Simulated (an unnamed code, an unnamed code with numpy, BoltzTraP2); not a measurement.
## Mg2TeS (invented, CuAu-ordered zincblende type): Seebeck coefficient, 600 K against p-type doping, fitted and tested on a withheld row

System: Mg2TeS (invented, CuAu-ordered zincblende type), 1 S, 1 Te and 2 Mg in the cell, space group P-4m2. Cell as run: a = 4.249, b = 4.249, c = 5.897 Å, angles 90.0, 90.0, 90.0°, 4 atoms. From the study “Carriers in Mg2TeS (invented, CuAu-ordered zincblende type)”.

Method: DFT LDA, scalar-relativistic, plane waves, PAW (unnamed code). Settings shared by all rows: cutoff 420 eV. Semilocal functionals usually give gaps that are too small, and light masses that are too light along with them. Spin–orbit coupling is left out, which can shift and split bands of the heavier elements. The structure was built on a prototype and is not known to exist; its stability against other structures was not tested.

Boltzmann transport in rigid bands with a constant relaxation time, without phonon drag. Mean of the diagonal.

Computed values, one withheld:

| p-type doping (cm⁻³) | Seebeck coefficient, 600 K (μV/K) |
| --- | --- |
| 1.000e17 | 962.7 |
| 1.000e18 | ? |
| 3.000e18 | 669.6 |
| 1.000e19 | 565.9 |
| 3.000e19 | 471.3 |
| 1.000e20 | 367.7 |
| 3.000e20 | 273.3 |
| 1.000e21 | 168.9 |

**Question.** What Seebeck coefficient, 600 K should the row at p-type doping = 1.000e18 cm⁻³ hold? Fit a suitable law to the other rows.

**Law.** For a non-degenerate semiconductor the Seebeck coefficient moves by (k/e) ln 10 = 198 μV/K for each decade of carriers, a straight line in log10 n. Only rows with |S| over 200 μV/K (a picked bound, near the onset of degeneracy) and past any maximum of |S| are used. In symbols, S = c0 + c1 log10 n, with Seebeck coefficient, 600 K in μV/K.

**Fit.** Least squares on 6 rows: the means are 19.0718 for log10 n and 551.75 for the value; the sums about the means are Sxx = 7.65163 and Sxy = -1517.23. So c1 = Sxy/Sxx = -198.289 and c0 = 551.75 − c1 × 19.0718 = 4333.48.

| p-type doping (cm⁻³) | log10 n | computed | fit | computed − fit |
| --- | --- | --- | --- | --- |
| 1.000e17 | 17 | 962.7 | 962.57 | 0.13 |
| 3.000e18 | 18.477 | 669.6 | 669.69 | -0.09 |
| 1.000e19 | 19 | 565.9 | 565.99 | -0.09 |
| 3.000e19 | 19.477 | 471.3 | 471.41 | -0.11 |
| 1.000e20 | 20 | 367.7 | 367.70 | 0.00 |
| 3.000e20 | 20.477 | 273.3 | 273.12 | 0.18 |

The slope is -198 μV/K a decade, 100 % of the non-degenerate 198.

**Prediction.** At p-type doping = 1.000e18 cm⁻³, log10 n = 18, so the law predicts 764.28 μV/K. The computed value is 764.3 μV/K, within one unit of its last digit of the prediction. The row lies between fitted rows, so this is an interpolation. The miss is of the size of the rounding of the printed values.

Wall times in the study that this comes from, which may hold more runs than are used here (unnamed code, LDA, Mg2TeS, 4 atoms, cutoff 420 eV), all on 2 threads of AMD EPYC 7R13 (Zen 3), shared host:

| run | k-mesh | dense mesh | runs | wall time |
| --- | --- | --- | --- | --- |
| SCF | 4×4×4 | – | 1 | 4.4 s |
| cell relaxation | 6×6×4 | – | 1 | 21 s |
| cell relaxation | 6×6×6 | – | 2 | 32 to 38 s each |
| SCF, dense-mesh levels and bands, from a saved state | 6×6×6 | 14×14×10 | 1 | 47 s |
| SCF and states at listed k-points, from a saved state | 6×6×6 | – | 3 | 8.7 to 42 s each |

[Hosts, paths, dates, database ids (printed as entryN), source tags and the programs' standing remarks are cut or masked in the printed files.]
